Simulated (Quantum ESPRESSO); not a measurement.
## Zn2SeS ([001] superlattice of 2 + 2 monolayers, cell built by hand): band edges, effective masses and transport

Wanted: the gap, valleys, effective masses and constant-relaxation-time transport of Zn2SeS ([001] superlattice of 2 + 2 monolayers, cell built by hand).

Calculated with Quantum ESPRESSO 7.5; DFT PBEsol, scalar-relativistic, plane waves, GBRV ultrasoft pseudopotentials.

The structure was built from a prototype and need not be the compound's stable phase.

**1. The starting structure**

Symmetry: P-4m2, No. 115, tetragonal system. The conventional cell has a = 3.917 Å, b = 3.917 Å, c = 11.080 Å, α = 90.00°, β = 90.00°, γ = 90.00°. Zn has 2 Se at 2.40 Å and 2 S at 2.40 Å nearest. Nearest to Se lie 4 Zn at 2.40 Å. Zn has 4 Se at 2.40 Å nearest. Nearest to S lie 4 Zn at 2.40 Å. Zn has 4 S at 2.40 Å nearest. Farther neighbours and most contacts between anions are not listed.

**2. A first look on a coarse mesh**

A cheap first run: it tells metal from semiconductor and sets the mesh and the occupations of what follows.

File probe.in:

```
&control
   calculation = 'scf'
   prefix = 'x'
   outdir = './tmp'
   pseudo_dir = './pseudo'
   tprnfor = .true.
   tstress = .true.
   verbosity = 'high'
/
&system
   ibrav = 0
   nat = 8
   ntyp = 3
   ecutwfc = 45.0
   ecutrho = 270.0
   occupations = 'smearing'
   smearing = 'gaussian'
   degauss = 0.01
/
&electrons
   conv_thr = 1.0d-07
   mixing_beta = 0.7
   electron_maxstep = 100
/
ATOMIC_SPECIES
 Zn     65.3800  Zn.upf
 Se     78.9710  Se.upf
 S      32.0600  S.upf
CELL_PARAMETERS angstrom
     3.917372000    0.000000000    0.000000000
     0.000000000    3.917372000    0.000000000
     0.000000000    0.000000000   11.080000000
ATOMIC_POSITIONS crystal
 Zn     0.000000000   0.000000000   0.750000000
 Se     0.000000000   0.500000000   0.875000000
 Zn     0.500000000   0.500000000   0.000000000
 Se     0.500000000   0.000000000   0.125000000
 Zn     0.000000000   0.000000000   0.250000000
 S      0.000000000   0.500000000   0.375000000
 Zn     0.500000000   0.500000000   0.500000000
 S      0.500000000   0.000000000   0.625000000
K_POINTS automatic
 6 6 2 0 0 0
```

Launch:

```bash
OMP_NUM_THREADS=1 mpirun -n 4 pw.x -nk 4 -in probe.in > probe.out
```

The log of the run:

```text
Program PWSCF v.7.5

     This program is part of the open-source Quantum ESPRESSO suite
     for quantum simulation of materials; please cite
         "P. Giannozzi et al., J. Phys.:Condens. Matter 21 395502 (2009);
         "P. Giannozzi et al., J. Phys.:Condens. Matter 29 465901 (2017);
         "P. Giannozzi et al., J. Chem. Phys. 152 154105 (2020);
     in publications or presentations arising from this work. More details at

     Message from routine setup:
     using ibrav=0 with symmetry is DISCOURAGED, use correct ibrav instead

     G-vector sticks info
     --------------------
     sticks:   dense  smooth     PW     G-vecs:    dense   smooth      PW
     Sum        1185     777    241                86037    46649    7689

     Using Slab Decomposition

     bravais-lattice index     =            0
     lattice parameter (alat)  =       7.4028  a.u.
     unit-cell volume          =    1147.4294 (a.u.)^3
     number of atoms/cell      =            8
     number of atomic types    =            3
     number of electrons       =       104.00
     number of Kohn-Sham states=           62
     kinetic-energy cutoff     =      45.0000  Ry
     charge density cutoff     =     270.0000  Ry
     scf convergence threshold =      1.0E-07
     mixing beta               =       0.7000
     number of iterations used =            8  plain     mixing
     Exchange-correlation= SLA  PW   PSX  PSC
                           (   1   4  10   8   0   0   0)

     celldm(1)=   7.402760  celldm(2)=   0.000000  celldm(3)=   0.000000
     celldm(4)=   0.000000  celldm(5)=   0.000000  celldm(6)=   0.000000

     crystal axes: (cart. coord. in units of alat)
               a(1) = (   1.000000   0.000000   0.000000 )
               a(2) = (   0.000000   1.000000   0.000000 )
               a(3) = (   0.000000   0.000000   2.828427 )

     reciprocal axes: (cart. coord. in units 2 pi/alat)
               b(1) = (  1.000000  0.000000  0.000000 )
               b(2) = (  0.000000  1.000000  0.000000 )
               b(3) = (  0.000000  0.000000  0.353553 )

     PseudoPot. # 1 for Zn read from file:
     ./pseudo/Zn.upf
     Pseudo is Ultrasoft, Zval = 20.0
     Using radial grid of  943 points,  6 beta functions with:
                l(1) =   0
                l(2) =   0
                l(3) =   1
                l(4) =   1
                l(5) =   2
                l(6) =   2
     Q(r) pseudized with  8 coefficients,  rinner =    1.100   1.100   1.100
                                                       1.100   1.100

     PseudoPot. # 2 for Se read from file:
     ./pseudo/Se.upf
     Pseudo is Ultrasoft + core correction, Zval =  6.0
     Using radial grid of  877 points,  6 beta functions with:
                l(1) =   0
                l(2) =   0
                l(3) =   1
                l(4) =   1
                l(5) =   2
                l(6) =   2
     Q(r) pseudized with  8 coefficients,  rinner =    1.300   1.300   1.300
                                                       1.300   1.300

     PseudoPot. # 3 for S  read from file:
     ./pseudo/S.upf
     Pseudo is Ultrasoft + core correction, Zval =  6.0
     Using radial grid of  907 points,  6 beta functions with:
                l(1) =   0
                l(2) =   0
                l(3) =   1
                l(4) =   1
                l(5) =   2
                l(6) =   2
     Q(r) pseudized with  8 coefficients,  rinner =    1.300   1.300   1.300
                                                       1.300   1.300

     atomic species   valence    mass     pseudopotential
     Zn               20.00    65.38000     Zn( 1.00)
     Se                6.00    78.97100     Se( 1.00)
     S                 6.00    32.06000     S ( 1.00)

      8 Sym. Ops. (no inversion) found

                                    s                        frac. trans.

      isym =  1     identity

 cryst.   s( 1) = (     1          0          0      )
                  (     0          1          0      )
                  (     0          0          1      )

 cart.    s( 1) = (  1.0000000  0.0000000  0.0000000 )
                  (  0.0000000  1.0000000  0.0000000 )
                  (  0.0000000  0.0000000  1.0000000 )

      isym =  2     180 deg rotation - cart. axis [0,0,1]

 cryst.   s( 2) = (    -1          0          0      )
                  (     0         -1          0      )
                  (     0          0          1      )

 cart.    s( 2) = ( -1.0000000  0.0000000  0.0000000 )
                  (  0.0000000 -1.0000000  0.0000000 )
                  (  0.0000000  0.0000000  1.0000000 )

      isym =  3     180 deg rotation - cart. axis [1,1,0]

 cryst.   s( 3) = (     0          1          0      )
                  (     1          0          0      )
                  (     0          0         -1      )

 cart.    s( 3) = (  0.0000000  1.0000000  0.0000000 )
                  (  1.0000000  0.0000000  0.0000000 )
                  (  0.0000000  0.0000000 -1.0000000 )

      isym =  4     180 deg rotation - cart. axis [1,-1,0]

 cryst.   s( 4) = (     0         -1          0      )
                  (    -1          0          0      )
                  (     0          0         -1      )

 cart.    s( 4) = (  0.0000000 -1.0000000  0.0000000 )
                  ( -1.0000000  0.0000000  0.0000000 )
                  (  0.0000000  0.0000000 -1.0000000 )

      isym =  5     inv. 180 deg rotation - cart. axis [0,1,0]

 cryst.   s( 5) = (     1          0          0      )
[...]
cart.    s( 5) = (  1.0000000  0.0000000  0.0000000 )
[...]
isym =  6     inv. 180 deg rotation - cart. axis [1,0,0]

 cryst.   s( 6) = (    -1          0          0      )
[...]
cart.    s( 6) = ( -1.0000000  0.0000000  0.0000000 )
[...]
isym =  7     inv.  90 deg rotation - cart. axis [0,0,-1]

 cryst.   s( 7) = (     0          1          0      )
                  (    -1          0          0      )
                  (     0          0         -1      )

 cart.    s( 7) = (  0.0000000 -1.0000000  0.0000000 )
                  (  1.0000000  0.0000000  0.0000000 )
                  (  0.0000000  0.0000000 -1.0000000 )

      isym =  8     inv.  90 deg rotation - cart. axis [0,0,1]

 cryst.   s( 8) = (     0         -1          0      )
                  (     1          0          0      )
                  (     0          0         -1      )

 cart.    s( 8) = (  0.0000000  1.0000000  0.0000000 )
                  ( -1.0000000  0.0000000  0.0000000 )
[...]
occupation numbers
[...]
k = 0.1667-0.5000-0.1768 (  5844 PWs)   bands (ev):

  -118.5117-118.3461-118.3461-118.1829 -72.8397 -72.8395 -72.8388 -72.6852
[...]
occupation numbers
[...]
k = 0.3333 0.3333 0.0000 (  5879 PWs)   bands (ev):

  -118.5118-118.3461-118.3461-118.1829 -72.8396 -72.8396 -72.8388 -72.6851
[...]
occupation numbers
[...]
k = 0.3333 0.3333-0.1768 (  5858 PWs)   bands (ev):

  -118.5118-118.3461-118.3461-118.1829 -72.8396 -72.8396 -72.8388 -72.6851
[...]
occupation numbers
[...]
k = 0.3333-0.5000 0.0000 (  5844 PWs)   bands (ev):

  -118.5117-118.3461-118.3461-118.1829 -72.8396 -72.8396 -72.8388 -72.6851
[...]
occupation numbers
[...]
k = 0.3333-0.5000-0.1768 (  5860 PWs)   bands (ev):

  -118.5118-118.3461-118.3461-118.1829 -72.8396 -72.8396 -72.8388 -72.6851
[...]
occupation numbers
[...]
0.0000   0.0000   0.0000   0.0000   0.0000   0.0000

          k =-0.5000-0.5000 0.0000 (  5752 PWs)   bands (ev):

  -118.5117-118.3460-118.3460-118.1829 -72.8395 -72.8395 -72.8387 -72.6850
[...]
11.8708  11.8708  12.1166  12.1269  13.6955  13.6955

     occupation numbers
[...]
0.0000   0.0000   0.0000   0.0000   0.0000   0.0000

          k =-0.5000-0.5000-0.1768 (  5840 PWs)   bands (ev):

  -118.5117-118.3461-118.3461-118.1829 -72.8396 -72.8396 -72.8388 -72.6851
[...]
3.9182   3.9519   3.9519   3.9568  10.2212  10.2212  10.4645  10.4645
    10.7134  10.8365  10.9286  11.0493  15.4750  15.6679

     occupation numbers
     1.0000   1.0000   1.0000   1.0000   1.0000   1.0000   1.0000   1.0000
     1.0000   1.0000   1.0000   1.0000   1.0000   1.0000   1.0000   1.0000
     1.0000   1.0000   1.0000   1.0000   1.0000   1.0000   1.0000   1.0000
     1.0000   1.0000   1.0000   1.0000   1.0000   1.0000   1.0000   1.0000
     1.0000   1.0000   1.0000   1.0000   1.0000   1.0000   1.0000   1.0000
     1.0000   1.0000   1.0000   1.0000   1.0000   1.0000   1.0000   1.0000
     1.0000   1.0000   1.0000   1.0000   0.0000   0.0000   0.0000   0.0000
     0.0000   0.0000   0.0000   0.0000   0.0000   0.0000

     the Fermi energy is     7.1352 ev

!    total energy              =   -1980.01382966 Ry
     estimated scf accuracy    <       0.00000001 Ry
     smearing contrib. (-TS)   =      -0.00000000 Ry
     internal energy E=F+TS    =   -1980.01382966 Ry

     The total energy is F=E-TS. E is the sum of the following terms:
     one-electron contribution =   -1850.88978063 Ry
     hartree contribution      =     950.78221741 Ry
     xc contribution           =    -242.59725192 Ry
     ewald contribution        =    -837.30901451 Ry

     convergence has been achieved in  10 iterations

     Forces acting on atoms (cartesian axes, Ry/au):

     atom    1 type  1   force =     0.00000000    0.00000000   -0.02840272
     atom    2 type  2   force =     0.00000000    0.00000000   -0.00426748
     atom    3 type  1   force =     0.00000000    0.00000000    0.00000000
     atom    4 type  2   force =     0.00000000    0.00000000    0.00426748
     atom    5 type  1   force =     0.00000000    0.00000000    0.02840272
     atom    6 type  3   force =     0.00000000    0.00000000    0.00358657
     atom    7 type  1   force =     0.00000000    0.00000000    0.00000000
     atom    8 type  3   force =     0.00000000    0.00000000   -0.00358657
     The non-local contrib.  to forces
     atom    1 type  1   force =     0.00000000    0.00000000   -0.02647478
     atom    2 type  2   force =     0.00000000    0.00000000   -0.00525814
     atom    3 type  1   force =     0.00000000    0.00000000    0.00000000
     atom    4 type  2   force =     0.00000000    0.00000000    0.00525814
     atom    5 type  1   force =     0.00000000    0.00000000    0.02647478
     atom    6 type  3   force =     0.00000000    0.00000000    0.00519129
     atom    7 type  1   force =     0.00000000    0.00000000    0.00000000
     atom    8 type  3   force =     0.00000000    0.00000000   -0.00519129
     The ionic contribution  to forces
[...]
The local contribution  to forces
[...]
The core correction contribution to forces
[...]
The Hubbard contrib.    to forces
[...]
The SCF correction term to forces
     atom    1 type  1   force =    -0.00000000   -0.00000000   -0.00023676
     atom    2 type  2   force =     0.00000000   -0.00000000   -0.00006267
     atom    3 type  1   force =    -0.00000000    0.00000000    0.00000000
     atom    4 type  2   force =     0.00000000   -0.00000000    0.00006267
     atom    5 type  1   force =    -0.00000000   -0.00000000    0.00023676
     atom    6 type  3   force =     0.00000000   -0.00000000   -0.00000746
     atom    7 type  1   force =    -0.00000000    0.00000000   -0.00000000
     atom    8 type  3   force =     0.00000000   -0.00000000    0.00000746

     Total force =     0.040934     Total SCF correction =     0.000347

     Computing stress (Cartesian axis) and pressure

          total   stress  (Ry/bohr**3)                   (kbar)     P=      -15.24
  -0.00010136  -0.00000000   0.00000000          -14.91       -0.00        0.00
  -0.00000000  -0.00010136   0.00000000           -0.00      -14.91        0.00
   0.00000000   0.00000000  -0.00010811            0.00        0.00      -15.90

     kinetic stress (kbar)  16175.54      0.00      0.00
                                0.00  16175.54      0.00
                                0.00      0.00  16174.28

     local   stress (kbar) -14268.28      0.00      0.00
                                0.00 -14268.28      0.00
                                0.00      0.00 -14265.86

     nonloc. stress (kbar)   1060.92      0.00      0.00
                                0.00   1060.92      0.00
                                0.00      0.00   1059.88

     hartree stress (kbar)  40631.76      0.00      0.00
                                0.00  40631.76      0.00
                                0.00      0.00  40630.59

     exc-cor stress (kbar)   -408.21      0.00      0.00
                                0.00   -408.21     -0.00
                                0.00     -0.00   -408.23

     corecor stress (kbar)  -7424.53      0.00      0.00
                                0.00  -7424.53      0.00
                                0.00      0.00  -7424.43

     ewald   stress (kbar) -35782.13     -0.00      0.00
                               -0.00 -35782.13     -0.00
                                0.00     -0.00 -35782.13

     hubbard stress (kbar)      0.00      0.00      0.00
                                0.00      0.00      0.00
                                0.00      0.00      0.00

     DFT-D   stress (kbar)      0.00      0.00      0.00
[...]
XDM     stress (kbar)      0.00      0.00      0.00
[...]
dft-nl  stress (kbar)      0.00      0.00      0.00
                                0.00      0.00      0.00
                                0.00      0.00      0.00

     TS-vdW  stress (kbar)      0.00      0.00      0.00
                                0.00      0.00      0.00
                                0.00      0.00      0.00

     MDB     stress (kbar)      0.00      0.00      0.00
                                0.00      0.00      0.00
                                0.00      0.00      0.00

     3D-RISM stress (kbar)      0.00      0.00      0.00
                                0.00      0.00      0.00
                                0.00      0.00      0.00

     Writing all to output data dir ./tmp/x.save/ :
     XML data file, charge density, pseudopotentials, collected wavefunctions

   JOB DONE.
```

It took 43 s on 4 MPI ranks of Arm Neoverse V2, shared host; peak memory 0.21 GiB.

This step gave:

```yaml
free_energy: -26939.4605 eV
energy_per_atom: -3367.4326 eV
volume_per_atom: 21.25 Å³
pressure: -1.524 GPa
gap_on_the_ground_state_mesh: 1.536 eV
```

Force by atom:

```
atom  x (eV/Å)  y (eV/Å)  z (eV/Å)   size
 Zn1     0.000     0.000    -0.730  0.730
 Se2     0.000     0.000    -0.110  0.110
 Zn3     0.000     0.000     0.000  0.000
 Se4     0.000     0.000     0.110  0.110
 Zn5     0.000     0.000     0.730  0.730
  S6     0.000     0.000     0.092  0.092
 Zn7     0.000     0.000     0.000  0.000
  S8     0.000     0.000    -0.092  0.092
```

The cell starts stretched (-1.5 GPa), and the mesh shows a gap of 1.54 eV.

(Part 1 of 7 ends here.)

[Launcher and loader lines and one remark on files are left out of these logs.]

[Logs are printed without paths, hosts, clocks, repeated set-up lines and the standing remarks that a program may print on its own settings, such as how far it seeks lower states.]

[Hosts, paths, dates, database ids (printed as entryN), source tags and the programs' standing remarks are cut or masked in the printed files.]
